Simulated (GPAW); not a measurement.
# Sc K ELNES/XANES of ScCd (Pm-3m) from DFT

What does one-electron theory with a core hole give for the Sc K edge of ScCd (Pm-3m)?

Main program and level: GPAW 26.7.0; X-ray absorption from dipole matrix elements to empty bands, plane-wave PAW LDA.

### Step 1. The starting structure

Symmetry: Pm-3m, No. 221, cubic system. The conventional cell has a = 3.526 Å, b = 3.526 Å, c = 3.526 Å, α = 90.00°, β = 90.00°, γ = 90.00°. Nearest to Cd lie 8 Sc at 3.05 Å. Nearest to Sc lie 8 Cd at 3.05 Å. Farther neighbours are not listed.

As a file:

```xyz
2
Lattice="3.5263 0.0000 0.0000 0.0000 3.5263 0.0000 0.0000 0.0000 3.5263" Properties=species:S:1:pos:R:3 pbc="T T T"
Cd    0.0000    0.0000    0.0000
Sc    1.7631    1.7631    1.7631
```

### Step 2. The field without a hole

The ground state comes first: it tells whether the system has a gap, which decides how the excited electron is treated.

File scf.py:

```python
import numpy as np
from ase import Atoms
from ase.parallel import parprint, paropen
from gpaw import GPAW, PW, FermiDirac, Mixer, MixerDif, setup_paths
from gpaw.test import gen
setup_paths.insert(0, '.')
gen('Sc', name='nch1s', xcname='LDA', corehole=(1, 0, 0), write_xml=True)
from gpaw.mpi import world
world.barrier()

atoms = Atoms('CdSc',
    cell=[[3.52625559, 0, 0],
     [0, 3.52625559, 0],
     [0, 0, 3.52625559]],
    scaled_positions=[[0, 0, 0],
     [0.5, 0.5, 0.5]],
    pbc=True)
atoms.calc = calc = GPAW(legacy_gpaw=True, mode=PW(430), xc='LDA', setups={1: 'nch1s'},
    kpts={'size': (7, 7, 7), 'gamma': True}, occupations=FermiDirac(0.05),
    charge=0, mixer=Mixer(0.1, 5, 50), maxiter=150,
    convergence={'density': 0.0001}, txt='scf.txt')
energy = atoms.get_potential_energy() + calc.get_reference_energy()
ef = calc.get_fermi_level()
out = dict(energy=energy, fermi=ef, forces=atoms.get_forces().tolist())
parprint(f'all-electron energy {energy:.4f} eV, Fermi level {ef:.4f} eV')
ev = np.array([[calc.get_eigenvalues(k, s) for k in range(len(calc.get_ibz_k_points()))] for s in range(calc.get_number_of_spins())])
out['homo'], out['lumo'], out['counts'] = ev[ev < ef].max(), ev[ev > ef].min(), sorted(set((ev < ef).sum((0, 2)).tolist()))
out['filled'] = (ev[:, 0] < ef).sum(1).tolist()
import json
with paropen('out.json', 'w') as f:
    json.dump(out, f)
```

Launch:

```sh
> OMP_NUM_THREADS=1 mpirun -n 4 gpaw python scf.py
```

Numbers of over 12 decimals in the logs are rounded to 6 here.

What it wrote:

```text
Input parameters:
  convergence: {density: 0.0001}
  kpts: {gamma: True,
         size: (7, 7, 7)}
  maxiter: 150
  mixer: {backend: pulay,
          beta: 0.1,
          method: separate,
          nmaxold: 5,
          weight: 50}
  mode: {ecut: 430.0,
         name: pw}
  occupations: {fixmagmom: False,
                name: fermi-dirac,
                width: 0.05}
  setups: {1: nch1s}

Initialize ...

[... PAW data sets ...]

Reference energy: -172777.594864  # eV

Spin-paired calculation

[... convergence settings ...]
Symmetries present (total): 48
  [... symmetry matrices ...]

343 k-points: 7 x 7 x 7 Monkhorst-Pack grid
20 k-points in the irreducible part of the Brillouin zone
       k-points in crystal coordinates                weights
   0:     0.00000000    0.00000000    0.00000000          1/343
   1:     0.14285714    0.00000000    0.00000000          6/343
   2:     0.14285714    0.14285714    0.00000000         12/343
   3:     0.14285714    0.14285714    0.14285714          8/343
   4:     0.28571429    0.00000000    0.00000000          6/343
   5:     0.28571429    0.14285714    0.00000000         24/343
   6:     0.28571429    0.14285714    0.14285714         24/343
   7:     0.28571429    0.28571429    0.00000000         12/343
   8:     0.28571429    0.28571429    0.14285714         24/343
   9:     0.28571429    0.28571429    0.28571429          8/343
          ...
  19:     0.42857143    0.42857143    0.42857143          8/343

Wave functions: Plane wave expansion
  Cutoff energy: 430.000 eV
  Number of coefficients (min, max): 868, 903
  Pulay-stress correction: 0.000000 eV/Ang^3 (de/decut=0.000000)
  Using FFTW library
  Wavefunction extrapolation:
    Improved wavefunction reuse through dual PAW basis

Occupation numbers: Fermi-Dirac:
  width: 0.0500  # eV

Eigensolver
   Davidson(niter=2)

Densities:
  Coarse grid: 18*18*18 grid
  Fine grid: 36*36*36 grid
  Total Charge: 0.000000

Density mixing:
  Method: separate
  Backend: pulay
  Linear mixing parameter: 0.1
  old densities: 5
  Width of damping distribution: 1.1
  Damping of long wavelength oscillations: 50

[... Hamiltonian set-up ...]
Number of atoms: 2
Number of atomic orbitals: 22
Number of bands in calculation: 18
Number of valence electrons: 23
Bands to converge: occupied

... initialized

Initializing position-dependent things.

Density initialized from atomic densities
Creating initial wave functions:
  18 bands from LCAO basis set

Positions:
   0 Cd     0.000000    0.000000    0.000000    ( 0.0000,  0.0000,  0.0000)
   1 Sc     1.763128    1.763128    1.763128    ( 0.0000,  0.0000,  0.0000)

Unit cell:
           periodic     x           y           z      points  spacing
  1. axis:    yes    3.526256    0.000000    0.000000    18     0.1959
  2. axis:    yes    0.000000    3.526256    0.000000    18     0.1959
  3. axis:    yes    0.000000    0.000000    3.526256    18     0.1959

  Lengths:   3.526256   3.526256   3.526256
  Angles:   90.000000  90.000000  90.000000

Effective grid spacing dv^(1/3) = 0.1959

iter:   1    -7.792961
iter:   2    -7.728350   -0.67  -1.46
iter:   3    -7.555228   -1.10  -1.50
iter:   4    -7.574579   -1.80  -1.90
iter:   5    -7.668501   -1.85  -1.74
iter:   6    -7.544584   -1.69  -2.01
iter:   7    -7.542621   -3.03  -2.64
iter:   8    -7.542390c  -3.86  -3.00
iter:   9    -7.542128c  -3.98  -3.09
iter:  10    -7.542209c  -4.62  -3.65
iter:  11    -7.542209c  -5.35  -4.15c
iter:  12    -7.542202c  -6.08  -4.44c
iter:  13    -7.542152c  -5.74  -4.46c
iter:  14    -7.542142c  -6.11  -4.49c
iter:  15    -7.542142c  -6.88  -4.72c
iter:  16    -7.542142c  -7.43c -4.70c

Converged after 16 iterations.

Dipole moment: (-0.000000, -0.000000, -0.000000) |e|*Ang

Energy contributions relative to reference atoms: (reference = -172777.594864)

Kinetic:         -2.464423
Potential:       +3.162850
External:        +0.000000
XC:              -8.618003
Entropy (-ST):   -0.019029
Local:           +0.386949
SIC:             +0.000000
--------------------------
Free energy:     -7.551656
Extrapolated:    -7.542142

Showing only first 2 kpts
 Kpt  Band  Eigenvalues  Occupancy
  0     9     -0.55534    2.00000
  0    10      6.92214    0.07092
  0    11      6.92214    0.07092
  0    12      9.13400    0.00000

  1     9     -0.27093    2.00000
  1    10      6.77168    0.85397
  1    11      6.92113    0.07231
  1    12      8.70880    0.00000

Fermi level: 6.75697

No gap
No difference between direct/indirect transitions

Forces in eV/Ang:
  0 Cd    0.00000    0.00000    0.00000
  1 Sc    0.00000    0.00000    0.00000
Scalar-relativistic atomic LDA calculation for Sc (Scandium, Z=21)
Core hole in 1s state (1s occupation: 2.0)
600 radial gridpoints.
|------------------------------------------------|
|------------------------------------------------|
[... the atom generator's iteration count ...]

Energy contributions:
-------------------------
Kinetic:     +767.457608
XC:           -37.092069
Potential:  -1492.606323
-------------------------
Total:       -762.240784

state      eigenvalue         ekin         rmax
-----------------------------------------------
1s^2.0 :  -161.115533   213.479235        0.048
2s^2.0 :   -17.378234    36.310250        0.284
2p^6.0 :   -14.259882    35.282801        0.232
3s^2.0 :    -2.010394     7.346128        0.926
3p^6.0 :    -1.233599     6.170333        0.967
3d^1.0 :    -0.125875     2.904225        1.096
4s^2.0 :    -0.157729     0.781674        3.069
4p^0.0 :    -0.055869     0.428549        4.035
-----------------------------------------------
(units: Bohr and Hartree)

Generating PAW setup
Kinetic energy of the core from tauc = 714.815722
Cutoffs:
rc(s)=2.320
rc(p)=2.420
rc(d)=2.260
rc(vbar)=2.260
rc(comp)=2.320
rc(nct)=2.420

Kinetic energy of the core states: 711.275779
Charge: 0.0
Core electrons: 10.0
Valence electrons: 11.0
Pseudo-core charge: 0.000003
Shape function alpha=1.858
Pseudo-electron charge 5.370589
state    eigenvalue         norm
--------------------------------
3s(2) :    -2.010394     0.485647
4s(2) :    -0.157729     0.974367
3p(6) :    -1.233599     0.308068
4p(0) :    -0.055869     0.980668
3d(1) :    -0.125875     0.602148
*d    :     0.874125
--------------------------------

Diagonalizing with gridspacing h=0.050

state   all-electron     PAW
-------------------------------
3s:      -2.010394    -2.010857
3p:      -1.233599    -1.234662
3d:      -0.125875    -0.126424
*f:                    0.063053
-------------------------------
all-electron energy -172785.1370 eV, Fermi level 6.7570 eV
```

Wall time 4.3 s (4 MPI ranks of Arm Neoverse V2, shared host); peak memory 0.17 GiB; 17 s of CPU time.

The mesh shows no gap, so the system is treated as a metal and the core electron is put at the Fermi level (neutral cell).

### Step 3. Spectrum without a core hole, Sc atom 2

Without a hole the spectrum is the empty density of states of the right symmetry on the absorber, weighted by matrix elements. It needs only the small cell and serves as the baseline. The data set with a hole of occupation 0 only carries the core orbital.

The absorber has 8 Cd at 3.05 Å and 6 Sc at 3.53 Å (cube and octahedron, as in bcc, site symmetry m-3m).

File xas.py:

```python
import numpy as np
from ase import Atoms
from ase.parallel import parprint, paropen
from gpaw import GPAW, PW, FermiDirac, Mixer, MixerDif, setup_paths
from gpaw.test import gen
setup_paths.insert(0, '.')
gen('Sc', name='nch1s', xcname='LDA', corehole=(1, 0, 0), write_xml=True)
from gpaw.mpi import world
world.barrier()

atoms = Atoms('CdSc',
    cell=[[3.52625559, 0, 0],
     [0, 3.52625559, 0],
     [0, 0, 3.52625559]],
    scaled_positions=[[0, 0, 0],
     [0.5, 0.5, 0.5]],
    pbc=True)
atoms.calc = calc = GPAW(legacy_gpaw=True, mode=PW(430), xc='LDA', setups={1: 'nch1s'},
    kpts={'size': (10, 10, 10), 'gamma': True}, occupations=FermiDirac(0.1),
    charge=0, mixer=Mixer(0.1, 5, 50), maxiter=150,
    convergence={'density': 0.0001}, txt='scf.txt')
energy = atoms.get_potential_energy() + calc.get_reference_energy()
ef = calc.get_fermi_level()
out = dict(energy=energy, fermi=ef, forces=atoms.get_forces().tolist())
parprint(f'all-electron energy {energy:.4f} eV, Fermi level {ef:.4f} eV')
ev = np.array([[calc.get_eigenvalues(k, s) for k in range(len(calc.get_ibz_k_points()))] for s in range(calc.get_number_of_spins())])
out['homo'], out['lumo'], out['counts'] = ev[ev < ef].max(), ev[ev > ef].min(), sorted(set((ev < ef).sum((0, 2)).tolist()))
out['filled'] = (ev[:, 0] < ef).sum(1).tolist()

from ase.units import Ha
from gpaw.xas import dipole_matrix_elements
nb = int(calc.get_number_of_electrons() / 2) + 34
top = nb
nscf = calc.fixed_density(kpts={'size': (7, 7, 7), 'gamma': True},
    convergence={'eigenstates': 1.0}, txt='nscf.txt')
nscf.diagonalize_full_hamiltonian(nbands=nb)
cell = atoms.cell.array
ops = [cell.T @ U.T @ np.linalg.inv(cell.T) for U in nscf.wfs.kd.symmetry.op_scc]
E = np.arange(-25, 34, 0.1)
fwhm = np.interp(E, [4, 25], [0.9, 3.5])
Y, X, zero, highest = 0, 0, 1e9, 1e9
for spin in range(nscf.get_number_of_spins()):
    wfs = nscf.wfs
    A = dipole_matrix_elements(wfs.setups[1])
    eps = np.zeros((wfs.kd.nibzkpts, nb))
    d = np.zeros((3, A.shape[1], wfs.kd.nibzkpts, nb), complex)
    for kpt in wfs.kpt_u:
        if kpt.s == spin and 1 in kpt.P_ani:
            eps[kpt.k] = kpt.eps_n * Ha
            d[:, :, kpt.k] = (kpt.weight * wfs.nspins / 2) ** 0.5 * np.inner(A, kpt.P_ani[1])
    world.sum(eps)
    world.sum(d)
    T = np.einsum('amkn,bmkn->abkn', d, d.conj()).real
    T = sum(np.einsum('ai,ijkn,bj->abkn', R, T, R) for R in ops) / len(ops)
    empty = eps > ef
    zero, highest = min(zero, eps[empty].min()), min(highest, eps[:, top - 1].min())
    lines = [(eps, T, empty)] if spin == 0 else lines + [(eps, T, empty)]
for eps, T, empty in lines:
    f = np.einsum('aakn->akn', T).reshape(3, -1)
    x = eps.ravel() - zero
    w = np.interp(x, E, fwhm) / 2.35482
    g = np.exp(-0.5 * ((E[:, None] - x) / w) ** 2) / (w * (2 * np.pi) ** 0.5)
    Y = Y + (f * empty.ravel()) @ g.T
    X = X + (f * ~empty.ravel()) @ g.T
out.update(E=E.round(2).tolist(), xas=Y.tolist(), xes=X.tolist(), zero=zero, valid=highest - zero, nk=len(eps), nb=nb)
for i in range(0, len(E), 10):
    parprint(f'{E[i]:7.2f}', *(f'{v:10.3e}' for v in Y[:, i]))
import json
with paropen('out.json', 'w') as f:
    json.dump(out, f)
```

Launch:

```sh
> OMP_NUM_THREADS=1 mpirun -n 4 gpaw python xas.py
```

What it wrote:

```text
Input parameters:
  convergence: {density: 0.0001}
  kpts: {gamma: True,
         size: (10, 10, 10)}
  maxiter: 150
  mixer: {backend: pulay,
          beta: 0.1,
          method: separate,
          nmaxold: 5,
          weight: 50}
  mode: {ecut: 430.0,
         name: pw}
  occupations: {fixmagmom: False,
                name: fermi-dirac,
                width: 0.1}
  setups: {1: nch1s}

Initialize ...

[...]
*d    :     0.874125
--------------------------------

Diagonalizing with gridspacing h=0.050

state   all-electron     PAW
-------------------------------
3s:      -2.010394    -2.010857
3p:      -1.233599    -1.234662
3d:      -0.125875    -0.126424
*f:                    0.063053
-------------------------------
all-electron energy -172785.1358 eV, Fermi level 6.7537 eV
[...]
32.00  9.905e-07  9.905e-07  9.905e-07
  33.00  1.021e-06  1.021e-06  1.021e-06
[key lines of the parts left out:]
Converged after 63 iterations.
Dipole moment: (0.000000, -0.000000, -0.000000) |e|*Ang
Free energy:     -7.575647
Fermi level: 6.75371
```

It took 27 s on 4 MPI ranks; peak memory 0.27 GiB; 1.8 min of CPU time.

The Sc K spectrum, Sc atom 2, no core hole (energy from the lowest empty level; intensity scaled to a mean of 1 over the first 20 eV):

| E (eV) | intensity |
| --- | --- |
| -2.0 | 0.00 |
| -1.5 | 0.00 |
| -1.0 | 0.01 |
| -0.5 | 0.08 |
| 0.0 | 0.28 |
| 0.5 | 0.35 |
| 1.0 | 0.39 |
| 1.5 | 0.47 |
| 2.0 | 0.50 |
| 2.5 | 0.46 |
| 3.0 | 0.42 |
| 3.5 | 0.56 |
| 4.0 | 0.53 |
| 4.5 | 0.59 |
| 5.0 | 0.76 |
| 5.5 | 0.78 |
| 6.0 | 0.77 |
| 6.5 | 0.86 |
| 7.0 | 0.90 |
| 7.5 | 0.81 |
| 8.0 | 0.75 |
| 8.5 | 0.86 |
| 9.0 | 1.09 |
| 9.5 | 1.30 |
| 10.0 | 1.46 |
| 10.5 | 1.54 |
| 11.0 | 1.63 |
| 11.5 | 1.77 |
| 12.0 | 1.92 |
| 12.5 | 1.99 |
| 13.0 | 1.91 |
| 13.5 | 1.68 |
| 14.0 | 1.37 |
| 14.5 | 1.09 |
| 15.0 | 0.91 |
| 15.5 | 0.87 |
| 16.0 | 0.92 |
| 16.5 | 0.97 |
| 17.0 | 1.00 |
| 17.5 | 1.00 |
| 18.0 | 1.01 |
| 18.5 | 1.02 |
| 19.0 | 1.03 |
| 19.5 | 1.03 |
| 20.0 | 1.04 |
| 20.5 | 1.05 |
| 21.0 | 1.09 |
| 21.5 | 1.16 |
| 22.0 | 1.24 |
| 22.5 | 1.33 |
| 23.0 | 1.40 |
| 23.5 | 1.44 |
| 24.0 | 1.45 |
| 24.5 | 1.43 |
| 25.0 | 1.41 |
| 25.5 | 1.39 |
| 26.0 | 1.38 |
| 26.5 | 1.38 |
| 27.0 | 1.39 |
| 27.5 | 1.40 |
| 28.0 | 1.41 |
| 28.5 | 1.43 |
| 29.0 | 1.46 |
| 29.5 | 1.48 |
| 30.0 | 1.49 |
| 30.5 | 1.48 |
| 31.0 | 1.45 |
| 31.5 | 1.42 |

Main maxima below 30 eV (height): 2.0 eV (0.50), 3.7 eV (0.57), 6.9 eV (0.91), 12.5 eV (1.99), 23.8 eV (1.45) and 29.9 eV (1.49). A K edge sees empty p states, which here mix into the lowest empty bands, so that weight starts at the zero.

The same matrix elements for filled bands give the Sc K emission of Sc atom 2 (ground-state approximation; energy from the lowest empty level, largest value 1):

| E (eV) | emission |
| --- | --- |
| -24.00 | 0.00 |
| -23.25 | 0.00 |
| -22.50 | 0.00 |
| -21.75 | 0.00 |
| -21.00 | 0.00 |
| -20.25 | 0.00 |
| -19.50 | 0.00 |
| -18.75 | 0.00 |
| -18.00 | 0.00 |
| -17.25 | 0.00 |
| -16.50 | 0.00 |
| -15.75 | 0.00 |
| -15.00 | 0.00 |
| -14.25 | 0.00 |
| -13.50 | 0.00 |
| -12.75 | 0.00 |
| -12.00 | 0.00 |
| -11.25 | 0.00 |
| -10.50 | 0.00 |
| -9.75 | 0.00 |
| -9.00 | 0.16 |
| -8.25 | 0.24 |
| -7.50 | 0.02 |
| -6.75 | 0.05 |
| -6.00 | 0.15 |
| -5.25 | 0.25 |
| -4.50 | 0.49 |
| -3.75 | 0.43 |
| -3.00 | 0.24 |
| -2.25 | 0.31 |
| -1.50 | 0.63 |
| -0.75 | 0.98 |
| 0.00 | 0.38 |
| 0.75 | 0.02 |
| 1.50 | 0.00 |
| 2.25 | 0.00 |
| 3.00 | 0.00 |

Emission maxima: -8.6 eV (0.31), -4.2 eV (0.53) and -0.8 eV (1.00).

### Step 4. Reference energy of the supercell

The photon energy needs a difference of total energies, so the cell and mesh of the coming hole run are first run without a hole.

Edit scf.py of step 2 so:

```diff
@@ -10,11 +10,25 @@
 
-atoms = Atoms('CdSc',
-    cell=[[3.52625559, 0, 0],
-     [0, 3.52625559, 0],
-     [0, 0, 3.52625559]],
+atoms = Atoms('Cd8Sc8',
+    cell=[[7.05251118, 0, 0],
+     [0, 7.05251118, 0],
+     [0, 0, 7.05251118]],
     scaled_positions=[[0, 0, 0],
-     [0.5, 0.5, 0.5]],
+     [0, 0, 0.5],
+     [0, 0.5, 0],
+     [0.5, 0, 0],
+     [0, 0.5, 0.5],
+     [0.5, 0, 0.5],
+     [0.5, 0.5, 0],
+     [0.5, 0.5, 0.5],
+     [0.25, 0.25, 0.25],
+     [0.25, 0.25, 0.75],
+     [0.25, 0.75, 0.25],
+     [0.75, 0.25, 0.25],
+     [0.25, 0.75, 0.75],
+     [0.75, 0.25, 0.75],
+     [0.75, 0.75, 0.25],
+     [0.75, 0.75, 0.75]],
     pbc=True)
-atoms.calc = calc = GPAW(legacy_gpaw=True, mode=PW(430), xc='LDA', setups={1: 'nch1s'},
-    kpts={'size': (7, 7, 7), 'gamma': True}, occupations=FermiDirac(0.05),
+atoms.calc = calc = GPAW(legacy_gpaw=True, mode=PW(430), xc='LDA', setups={8: 'nch1s'},
+    kpts={'size': (4, 4, 4), 'gamma': True}, occupations=FermiDirac(0.1),
     charge=0, mixer=Mixer(0.1, 5, 50), maxiter=150,
```

Launch:

```sh
> OMP_NUM_THREADS=1 mpirun -n 4 gpaw python scf.py
```

What it wrote:

```text
Input parameters:
  convergence: {density: 0.0001}
  kpts: {gamma: True,
         size: (4, 4, 4)}
  maxiter: 150
  mixer: {backend: pulay,
          beta: 0.1,
          method: separate,
          nmaxold: 5,
          weight: 50}
  mode: {ecut: 430.0,
         name: pw}
  occupations: {fixmagmom: False,
                name: fermi-dirac,
                width: 0.1}
  setups: {8: nch1s}

Initialize ...

[...]
4s(2) :    -0.157729     0.974367
3p(6) :    -1.233599     0.308068
4p(0) :    -0.055869     0.980668
3d(1) :    -0.125875     0.602148
*d    :     0.874125
--------------------------------

Diagonalizing with gridspacing h=0.050

state   all-electron     PAW
-------------------------------
3s:      -2.010394    -2.010857
3p:      -1.233599    -1.234662
3d:      -0.125875    -0.126424
*f:                    0.063053
-------------------------------
all-electron energy -1382281.0778 eV, Fermi level 6.7513 eV
[key lines of the parts left out:]
Converged after 44 iterations.
Dipole moment: (-0.000000, -0.000000, -0.000000) |e|*Ang
Free energy:    -60.590371
Fermi level: 6.75135
```

Run time: 4.3 min. Hardware: 4 MPI ranks; peak memory 0.41 GiB; 17 min of CPU time.

Reference energy: -1382281.078 eV with the cores included.

(Part 1 of 2 ends here.)

[Banner, clock and machine lines of the logs are left out without a mark of their own.]

[Logs are printed without paths, hosts, clocks, repeated set-up lines and the standing remarks that a program may print on its own settings, such as how far it seeks lower states.]

[Hosts, paths, dates, database ids (printed as entryN), source tags and the programs' standing remarks are cut or masked in the printed files.]

[Lists of maxima count a maximum above −3 eV only where it reaches 4 % of the highest in the window and stands out from its surroundings by 2 % of it (1.5 % where it reaches 55 %); shoulders and weaker maxima are passed over, and of the rest the first, up to two pre-edge ones and the few strongest are named.]
